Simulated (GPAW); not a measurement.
**An H-terminated Ge(111) film of 14 planes: surface electronic structure**

Wanted: the bands by layer, the work function or ionisation potential, and valence spectra of an H-terminated Ge(111) film of 14 planes.

Method: DFT, PBEsol, PAW datasets of GPAW, plane waves, scalar-relativistic, in GPAW 26.7.0.

### 1. The structure

The cell holds 16 atoms: 2 H and 14 Ge. Cell: a = 4.001 Å, b = 4.001 Å, c = 37.517 Å, α = 90.0°, β = 90.0°, γ = 60.0°. It derives from Ge. How the cell was made: hydrogen film; 14 atomic planes, hydrogen on both faces; atomic planes: 14. Regions: L1, 1 atom (1 H); L2, 1 atom (1 Ge); L3, 1 atom (1 Ge); mid, 2 atoms (2 Ge); rest, 11 atoms (10 Ge and 1 H). Vacuum lies along c.

Coordinates:

```xyz
16
Lattice="4.0008 0.0000 0.0000 2.0004 3.4648 0.0000 0.0000 0.0000 37.5165" Properties=species:S:1:pos:R:3
H     0.0000    0.0000   30.5165
Ge    0.0000    0.0000   28.9665
Ge    4.0008    2.3099   28.1499
Ge    4.0008    2.3099   25.6999
Ge    2.0004    1.1549   24.8832
Ge    2.0004    1.1549   22.4333
Ge    0.0000    0.0000   21.6166
Ge    0.0000    0.0000   19.1666
Ge    4.0008    2.3099   18.3499
Ge    4.0008    2.3099   15.9000
Ge    2.0004    1.1549   15.0833
Ge    2.0004    1.1549   12.6333
Ge    0.0000    0.0000   11.8166
Ge    0.0000    0.0000    9.3667
Ge    4.0008    2.3099    8.5500
H     4.0008    2.3099    7.0000
```

### 2. Relaxation

The cut or typed positions aren't at rest, and spectra shift with geometry, so the relaxation comes first. 6 atoms are held to stand for the bulk.

run.py

```python
import json
import numpy as np
from ase import Atoms
from ase.parallel import paropen
from gpaw import GPAW, PW, FermiDirac, Mixer, MixerDif, setup_paths
from ase.constraints import FixAtoms
from ase.optimize import BFGS

setup_paths.insert(0, '.')
atoms = Atoms(['H', 'Ge', 'Ge', 'Ge', 'Ge', 'Ge', 'Ge', 'Ge', 'Ge', 'Ge', 'Ge', 'Ge', 'Ge', 'Ge', 'Ge', 'H'],
              cell=[[4.00081, 0.0, 0.0], [2.000405, 3.464803, 0.0], [0.0, 0.0, 37.516549]],
              scaled_positions=[[0.0, 0.0, 0.813416], [0.0, 0.0, 0.772101], [0.666667, 0.666667, 0.750333], [0.666667, 0.666667, 0.685028], [0.333333, 0.333333, 0.66326], [0.333333, 0.333333, 0.597956], [0.0, 0.0, 0.576188], [0.0, 0.0, 0.510884], [0.666667, 0.666667, 0.489116], [0.666667, 0.666667, 0.423812], [0.333333, 0.333333, 0.402044], [0.333333, 0.333333, 0.33674], [0.0, 0.0, 0.314972], [0.0, 0.0, 0.249667], [0.666667, 0.666667, 0.227899], [0.666667, 0.666667, 0.186584]],
              pbc=(True, True, True))
params = dict(mode=PW(500),
              xc='PBEsol',
              kpts={'size': (6, 6, 1), 'gamma': True},
              occupations=FermiDirac(0.02),
              nbands=-13,
              maxiter=200,
              txt='gs.txt',
              mixer=Mixer(0.05, 8, 80))
atoms.set_constraint(FixAtoms([5, 6, 7, 8, 9, 10]))
atoms.calc = calc = GPAW(**params)
opt = BFGS(atoms, trajectory='relax.traj', logfile='relax.log')
done = opt.run(fmax=0.03, steps=45)
atoms.get_potential_energy()
ef = calc.get_fermi_level()
nk, ns = len(calc.get_ibz_k_points()), calc.get_number_of_spins()
out = dict(free=atoms.get_potential_energy(force_consistent=True), ef=ef, nel=calc.get_number_of_electrons(), cell=atoms.cell[:], frac=atoms.get_scaled_positions(wrap=False),
           eig=[[calc.get_eigenvalues(k, s) for k in range(nk)] for s in range(ns)], forces=atoms.get_forces(apply_constraint=False), done=bool(done))
out['v'] = calc.get_electrostatic_potential().mean(axis=(0, 1))
with paropen('out.json', 'w') as f:
    json.dump(out, f, default=lambda a: a.tolist())
```

Started as:

```bash
$ gpaw-setup -f PBEsol H > setup.log
$ gpaw-setup -f PBEsol Ge > setup.log
$ OMP_NUM_THREADS=1 mpirun -n 2 gpaw python run.py > run.log
```

Numbers of over 12 decimals in the logs are rounded to 6 here.

The program printed:

```text
__  _  _
 | _ |_)|_||  |
 |__||  | ||/\| - 26.7.0

units:  Angstrom and eV
cores:  2
OpenMP: True

Versions:

Paths:
        _gpaw.cpython-312-x86_64-linux-gnu.so

Git-hashes:

OMP_NUM_THREADS: 1

Environment variables:
  GPAW_CPUPY:          False
  GPAW_DEBUG:          False
  GPAW_MPI_BACKEND:    cgpaw
  GPAW_MPI_OPTIONS:    None
  GPAW_NO_C_EXTENSION: False
  GPAW_NO_GPU_MPI:     False
  GPAW_TRACE:          False
  GPAW_USE_GPUS:       False

Input parameters:
  mode=PW(ecut=500.0),
  kpts=MonkhorstPack(size=(6, 6, 1), gamma=True),
  maxiter=200,
  mixer=Pulay(name='pulay', nmaxold=8, beta=0.05, weight=80, sigma=0.015, g_ss=None),
  nbands=-13,
  occupations=Occupations(name='fermi-dirac', width=0.02, fixmagmom=False),
  xc=XC(name='PBEsol')

Diagonalizing LCAO Hamiltonian
Converting LCAO to pw mode

       H

       Ge          Ge

                   Ge
             Ge

             Ge

       Ge

       Ge          Ge

                   Ge

             Ge

             Ge
       Ge

       Ge          Ge

                   H

Atoms  # Å, Bohr magnetons
|    | symbol |        x |        y |         z |    initial magnetic moments |
|----|--------|----------|----------|-----------|-----------------------------|
|  0 |      H | 0.000000 | 0.000000 | 30.516561 | ( 0.0000,  0.0000,  0.0000) |
|  1 |     Ge | 0.000000 | 0.000000 | 28.966565 | ( 0.0000,  0.0000,  0.0000) |
|  2 |     Ge | 4.000812 | 2.309870 | 28.149905 | ( 0.0000,  0.0000,  0.0000) |
|  3 |     Ge | 4.000812 | 2.309870 | 25.699887 | ( 0.0000,  0.0000,  0.0000) |
|  4 |     Ge | 2.000403 | 1.154933 | 24.883226 | ( 0.0000,  0.0000,  0.0000) |
|  5 |     Ge | 2.000403 | 1.154933 | 22.433246 | ( 0.0000,  0.0000,  0.0000) |
|  6 |     Ge | 0.000000 | 0.000000 | 21.616585 | ( 0.0000,  0.0000,  0.0000) |
|  7 |     Ge | 0.000000 | 0.000000 | 19.166605 | ( 0.0000,  0.0000,  0.0000) |
|  8 |     Ge | 4.000812 | 2.309870 | 18.349944 | ( 0.0000,  0.0000,  0.0000) |
|  9 |     Ge | 4.000812 | 2.309870 | 15.899964 | ( 0.0000,  0.0000,  0.0000) |
| 10 |     Ge | 2.000403 | 1.154933 | 15.083303 | ( 0.0000,  0.0000,  0.0000) |
| 11 |     Ge | 2.000403 | 1.154933 | 12.633323 | ( 0.0000,  0.0000,  0.0000) |
| 12 |     Ge | 0.000000 | 0.000000 | 11.816662 | ( 0.0000,  0.0000,  0.0000) |
| 13 |     Ge | 0.000000 | 0.000000 |  9.366644 | ( 0.0000,  0.0000,  0.0000) |
| 14 |     Ge | 4.000812 | 2.309870 |  8.549984 | ( 0.0000,  0.0000,  0.0000) |
| 15 |      H | 4.000812 | 2.309870 |  6.999988 | ( 0.0000,  0.0000,  0.0000) |

Unit cell  # Å
| periodic |        x |        y |         z |   lengths |    angles |
|----------|----------|----------|-----------|-----------|-----------|
|      yes | 4.000810 | 0.000000 |  0.000000 |  4.000810 | 90.000000 |
|      yes | 2.000405 | 3.464803 |  0.000000 |  4.000810 | 90.000000 |
|      yes | 0.000000 | 0.000000 | 37.516549 | 37.516549 | 59.999999 |

Number of symmetries: 1
Symmetry operations  # r_c * U_cc + t_c -> r_c
|   | kind |            matrix            |
|---|------|------------------------------|
| 0 |  E   |  1, 0, 0,  0, 1, 0,  0, 0, 1 |

BZ-sampling:
  Number of BZ points: 36
  Number of IBZ points: 20

  Monkhorst-Pack size: [6, 6, 1]
  Monkhorst-Pack shift: [0.083333, 0.083333, 0.0]

K-points  # in reciprocal-cell coordinates
|     |                                coordinates |     weight |
|-----|--------------------------------------------|------------|
|   0 | (  0.00000000,   0.00000000,   0.00000000) | 0.02777778 |
|   1 | (  0.00000000,   0.16666667,   0.00000000) | 0.05555556 |
|   2 | (  0.00000000,   0.33333333,   0.00000000) | 0.05555556 |
|   3 | (  0.00000000,   0.50000000,   0.00000000) | 0.02777778 |
|   4 | (  0.16666667,  -0.33333333,   0.00000000) | 0.05555556 |
|   5 | (  0.16666667,  -0.16666667,   0.00000000) | 0.05555556 |
|   6 | (  0.16666667,   0.00000000,   0.00000000) | 0.05555556 |
|   7 | (  0.16666667,   0.16666667,   0.00000000) | 0.05555556 |
|   8 | (  0.16666667,   0.33333333,   0.00000000) | 0.05555556 |
|   9 | (  0.16666667,   0.50000000,   0.00000000) | 0.05555556 |
| ... |                                            |            |
|  19 | (  0.50000000,   0.50000000,   0.00000000) | 0.02777778 |

Plane wave coefficients: 13331
Cutoff: 500.0 eV

Spin-components: 1 (collinear spins)
Bands:           42
Projectors:      76
Spin-degeneracy: 2
Datatype:        complex128

  Storage: CPU
  Wave functions: 179_168_640 bytes (89_584_320 per core)
  Projectors: 140_775_360 bytes (70_387_680 per core)

Parallelization:
  kpt:    2
  domain: 1
  band:   1

Density:
  Valence electrons: 58.0
  Components: 1
  Grid points: [ 21  21 196]
  Charge: 0.0  # |e|

Potential:
  Grid points: [ 21  21 196]

species:
  H:
    name:    Hydrogen
    Z:       1.0
    valence: 1
    core:    0
    charge:  0.0  # [|e|]
    compensation charges:
      type: gauss
      rc: 0.15  # [Å]
      lmax: 2
    cutoffs:
      filter: 0.85  # [Å]
      core: 0.53  # [Å]
    projectors
    | kind |    occ | energy [eV] | rcut [Å] |
    |------|--------|-------------|----------|
    |   1s |  1.000 |      -6.334 |    0.476 |
    |    s |        |      20.878 |    0.476 |
    |    p |        |       0.000 |    0.476 |

    Using partial waves for H as LCAO basis

  Ge:
    name:    Germanium
    Z:       32.0
    valence: 4
    core:    28
    charge:  0.0  # [|e|]
    compensation charges:
      type: gauss
      rc: 0.32  # [Å]
      lmax: 2
    cutoffs:
      filter: 1.77  # [Å]
      core: 3.42  # [Å]
    projectors
    | kind |    occ | energy [eV] | rcut [Å] |
    |------|--------|-------------|----------|
    |   4s |  2.000 |     -11.738 |    1.005 |
    |   4p |  2.000 |      -3.898 |    1.005 |
    |    s |        |      15.473 |    1.005 |
    |    p |        |      23.314 |    1.005 |
    |    d |        |       0.000 |    1.005 |

    Using partial waves for Ge as LCAO basis

Reference energy: -798805.127960  # eV

eigensolver:
  PPCG
  Converge bands: occupied
  niter=2

density mixing:
  Pulay-Mixer
  Linear mixing parameters: 0.05
  Old densities: 8
  Fourier metric: weight=80, sigma=0.015

occupation numbers:
  Fermi-Dirac:
    width: 0.0200  # eV

poisson solver:
  ecut: 4000.0  # eV

xc functional:
  name: PBEsol with 2 nearest neighbor stencil

Initialization done in: 5.617 s

convergence criteria:
- Maximum [total energy] change in last 3 cyles: 0.0005 eV / valence electron
- Maximum integral of absolute [dens]ity change: 0.0001 electrons / valence electron
- Maximum integral of absolute [eigenst]ate change: 4e-08 eV^2 / valence electron
[...]
Fermi level: 2.053
Eigenvalues  # (at kpt = [0.000, 0.000, 0.000])
| band index |      eig [eV] | occ [0-2] |
|------------|---------------|-----------|
[...]
|        ... |               |           |
[...]
|        ... |               |           |
[...]
Gap: 0.248 eV
Transition (v -> c):
  (s=0, k=0, n=28, [0.00, 0.00, 0.00]) -> (s=0, k=0, n=29, [0.00, 0.00, 0.00])
No difference between direct/indirect transitions

Forces  # eV/Ang
|        x |        y |        z |
|----------|----------|----------|
[...]
Force computation time: 1.851  # s

       H

       Ge          Ge

[...]
Ge          Ge

[...]
Ge          Ge

                   H

Atoms  # Å, Bohr magnetons
|    | symbol |        x |        y |         z |    initial magnetic moments |
|----|--------|----------|----------|-----------|-----------------------------|
|  0 |      H | 0.000000 | 0.000000 | 30.516162 | ( 0.0000,  0.0000,  0.0000) |
[...]
| 15 |      H | 4.000811 | 2.309869 |  7.000387 | ( 0.0000,  0.0000,  0.0000) |

Unit cell  # Å
| periodic |        x |        y |         z |   lengths |    angles |
|----------|----------|----------|-----------|-----------|-----------|
|      yes | 4.000810 | 0.000000 |  0.000000 |  4.000810 | 90.000000 |
|      yes | 2.000405 | 3.464803 |  0.000000 |  4.000810 | 90.000000 |
|      yes | 0.000000 | 0.000000 | 37.516549 | 37.516549 | 59.999999 |

Initialization done in: 2.195 s

convergence criteria:
- Maximum [total energy] change in last 3 cyles: 0.0005 eV / valence electron
- Maximum integral of absolute [dens]ity change: 0.0001 electrons / valence electron
- Maximum integral of absolute [eigenst]ate change: 4e-08 eV^2 / valence electron
maximum number of iterations: 200

SCF iterations
|iter     |     time |      energy | eigst |  dens |
|---------|----------|-------------|-------|-------|
|iter:   1|          |  -74.963341c| -4.87 |       |
|iter:   2|          |  -74.962555c| -5.64 | -2.93 |
|iter:   3|          |  -74.962358c| -5.69 | -3.27 |
|iter:   4|          |  -74.962339c| -6.45 | -3.61 |
|iter:   5|          |  -74.962333c| -7.07 | -3.89 |
|iter:   6|          |  -74.962331c| -7.57c| -4.05c|

Converged in 6 steps
SCF loop duration: 58.783 s (9.797 s/step)
Energy contributions relative to reference atoms: (reference = -798805.127960)

Energy contributions:
  Kinetic:         178.897126
  Coulomb:        -162.782605
  Zero:              0.009034
  External:          0.000000
  Xc:              -91.085863
  Entropy:          -0.000045
  Spinorbit:         0.000000
  ----------------------------
  Free energy:     -74.962354
  Extrapolated:    -74.962331

dipole moment: (-99.490181, -57.440682, 0.001030)  # |e|*Ang

Fermi level: 2.056
Eigenvalues  # (at kpt = [0.000, 0.000, 0.000])
| band index |      eig [eV] | occ [0-2] |
|------------|---------------|-----------|
[...]
|        ... |               |           |
[...]
|        ... |               |           |
[...]
Gap: 0.249 eV
Transition (v -> c):
  (s=0, k=0, n=28, [0.00, 0.00, 0.00]) -> (s=0, k=0, n=29, [0.00, 0.00, 0.00])
No difference between direct/indirect transitions

Forces  # eV/Ang
|        x |        y |        z |
|----------|----------|----------|
[...]
Force computation time: 1.813  # s

       H

       Ge          Ge

                   Ge
             Ge

             Ge

       Ge

       Ge          Ge

                   Ge

             Ge

             Ge
       Ge

       Ge          Ge

                   H

Atoms  # Å, Bohr magnetons
|    | symbol |         x |         y |         z |    initial magnetic moments |
|----|--------|-----------|-----------|-----------|-----------------------------|
|  0 |      H |  0.000000 |  0.000000 | 30.514285 | ( 0.0000,  0.0000,  0.0000) |
[...]
|  7 |     Ge |  0.000000 |  0.000000 | 19.166605 | ( 0.0000,  0.0000,  0.0000) |
|  8 |     Ge |  4.000812 |  2.309870 | 18.349944 | ( 0.0000,  0.0000,  0.0000) |
|  9 |     Ge |  4.000812 |  2.309870 | 15.899964 | ( 0.0000,  0.0000,  0.0000) |
| 10 |     Ge |  2.000403 |  1.154933 | 15.083303 | ( 0.0000,  0.0000,  0.0000) |
| 11 |     Ge |  2.000407 |  1.154935 | 12.627638 | ( 0.0000,  0.0000,  0.0000) |
| 12 |     Ge |  0.000002 |  0.000001 | 11.803952 | ( 0.0000,  0.0000,  0.0000) |
| 13 |     Ge |  0.000003 |  0.000002 |  9.354519 | ( 0.0000,  0.0000,  0.0000) |
| 14 |     Ge |  4.000812 |  2.309870 |  8.568102 | ( 0.0000,  0.0000,  0.0000) |
| 15 |      H |  4.000811 |  2.309869 |  7.002264 | ( 0.0000,  0.0000,  0.0000) |

Unit cell  # Å
| periodic |        x |        y |         z |   lengths |    angles |
|----------|----------|----------|-----------|-----------|-----------|
|      yes | 4.000810 | 0.000000 |  0.000000 |  4.000810 | 90.000000 |
|      yes | 2.000405 | 3.464803 |  0.000000 |  4.000810 | 90.000000 |
|      yes | 0.000000 | 0.000000 | 37.516549 | 37.516549 | 59.999999 |

Initialization done in: 2.184 s

convergence criteria:
- Maximum [total energy] change in last 3 cyles: 0.0005 eV / valence electron
- Maximum integral of absolute [dens]ity change: 0.0001 electrons / valence electron
- Maximum integral of absolute [eigenst]ate change: 4e-08 eV^2 / valence electron
maximum number of iterations: 200

SCF iterations
|iter     |     time |      energy | eigst |  dens |
|---------|----------|-------------|-------|-------|
|iter:   1|          |  -74.963416c| -4.87 |       |
|iter:   2|          |  -74.962669c| -5.65 | -2.92 |
|iter:   3|          |  -74.962484c| -5.71 | -3.24 |
|iter:   4|          |  -74.962464c| -6.42 | -3.56 |
|iter:   5|          |  -74.962456c| -6.71 | -3.83 |
|iter:   6|          |  -74.962454c| -7.51c| -4.02c|

Converged in 6 steps
SCF loop duration: 58.797 s (9.799 s/step)
Energy contributions relative to reference atoms: (reference = -798805.127960)

Energy contributions:
  Kinetic:         179.052715
  Coulomb:        -162.911822
  Zero:              0.009150
  External:          0.000000
  Xc:              -91.112475
  Entropy:          -0.000045
  Spinorbit:         0.000000
  ----------------------------
  Free energy:     -74.962477
  Extrapolated:    -74.962454

dipole moment: (-60.357825, -34.847606, 0.001294)  # |e|*Ang

Fermi level: 2.059
Eigenvalues  # (at kpt = [0.000, 0.000, 0.000])
| band index |      eig [eV] | occ [0-2] |
|------------|---------------|-----------|
[...]
|        ... |               |           |
[...]
|         30 |         2.286 |     0.000 |
|         31 |         2.384 |     0.000 |
|         32 |         2.462 |     0.000 |
|         33 |         2.636 |     0.000 |
|         34 |         2.874 |     0.000 |
|         35 |         2.936 |     0.000 |
|         36 |         4.555 |     0.000 |
|        ... |               |           |
|         41 |         4.961 |     0.000 |

Gap: 0.249 eV
Transition (v -> c):
  (s=0, k=0, n=28, [0.00, 0.00, 0.00]) -> (s=0, k=0, n=29, [0.00, 0.00, 0.00])
No difference between direct/indirect transitions

Forces  # eV/Ang
|        x |        y |        z |
|----------|----------|----------|
[...]
| -0.00002 | -0.00001 |  0.01876 |  # Ge   8
| -0.00004 | -0.00002 | -0.02647 |  # Ge   9
|  0.00006 |  0.00003 | -0.03730 |  # Ge  10
|  0.00001 |  0.00000 | -0.01510 |  # Ge  11
|  0.00001 |  0.00001 |  0.00178 |  # Ge  12
|  0.00000 |  0.00000 |  0.00475 |  # Ge  13
|  0.00001 |  0.00001 |  0.01201 |  # Ge  14
| -0.00000 | -0.00000 | -0.00883 |  # H   15

Force computation time: 1.805  # s

timing:  # [seconds]
  Total:  652.569  # ━━━━━━━━━━━━━━━━━━━━━━━━━━━━━━━━━━━━━━━━━━━━━━━━━━━━━━━━
  Init:     5.167  # ╸
  SCF:    618.805  # ━━━━━━━━━━━━━━━━━━━━━━━━━━━━━━━━━━━━━━━━━━━━━━━━━━━━━
  Forces:  13.501  # ━
  Move:    13.536  # ━

Max RSS: 476.074  # MiB
```

Elapsed: 11 min, on 2 MPI ranks of Intel Xeon at 2.80GHz (Skylake/Cascade Lake), shared host; 21 min of CPU time.

Step by step:

```
step  energy less that of the first step (eV)  largest force (eV/Å)
   1                                   0.0000                0.4511
   2                                  -0.0064                0.2371
   3                                  -0.0093                0.0628
   4                                  -0.0096                0.0663
   5                                  -0.0105                0.0682
   6                                  -0.0108                0.0430
   7                                  -0.0109                0.0151
```

The atoms that moved most (Å):

```
atom     dx     dy      dz  length
Ge15  0.000  0.000   0.018   0.018
 Ge2  0.000  0.000  -0.018   0.018
 Ge4  0.000  0.000   0.013   0.013
Ge13  0.000  0.000  -0.013   0.013
Ge14  0.000  0.000  -0.012   0.012
 Ge3  0.000  0.000   0.012   0.012
 Ge5  0.000  0.000   0.006   0.006
Ge12  0.000  0.000  -0.006   0.006
```

Final coordinates:

```cif
data_structure
_symmetry_space_group_name_H-M 'P 1'
_symmetry_Int_Tables_number 1
_cell_length_a 4.0008
_cell_length_b 4.0008
_cell_length_c 37.5165
_cell_angle_alpha 90.000
_cell_angle_beta 90.000
_cell_angle_gamma 60.000
_cell_volume 520.06
loop_
_atom_site_label
_atom_site_type_symbol
_atom_site_fract_x
_atom_site_fract_y
_atom_site_fract_z
_atom_site_occupancy
H1 H 0.00000 0.00000 0.81336 1
Ge2 Ge 0.00000 0.00000 0.77162 1
Ge3 Ge 0.66667 0.66667 0.75066 1
Ge4 Ge 0.66667 0.66667 0.68537 1
Ge5 Ge 0.33333 0.33333 0.66341 1
Ge6 Ge 0.33333 0.33333 0.59796 1
Ge7 Ge 0.00000 0.00000 0.57619 1
Ge8 Ge 0.00000 0.00000 0.51088 1
Ge9 Ge 0.66667 0.66667 0.48912 1
Ge10 Ge 0.66667 0.66667 0.42381 1
Ge11 Ge 0.33333 0.33333 0.40204 1
Ge12 Ge 0.33333 0.33333 0.33659 1
Ge13 Ge 0.00000 0.00000 0.31463 1
Ge14 Ge 0.00000 0.00000 0.24934 1
Ge15 Ge 0.66667 0.66667 0.22838 1
H16 H 0.66667 0.66667 0.18664 1
```

This step gave:

* free energy: -74.9625 eV
* Fermi energy: 2.059 eV
* gap on the k-mesh: 0.2489 eV
* ionisation potential, upper face: 4.257 eV
* upper vacuum level less the lowest empty level (Kohn–Sham affinity): 4.009 eV
* ionisation potential, lower face: 4.257 eV

The relaxation ends 0.7 meV an atom lower, with a reported largest force of 0.015 eV/Å.

[end of part 1 of 3]

[Logs are printed without paths, hosts, clocks, repeated set-up lines and the standing remarks that a program may print on its own settings, such as how far it seeks lower states.]

[Hosts, paths, dates, database ids (printed as entryN), source tags and the programs' standing remarks are cut or masked in the printed files.]

[Maps of the electrostatic potential energy from the unnamed code leave out the sawtooth potential of an applied field or a dipole correction, so their vacuum need not be flat; work functions include it.]
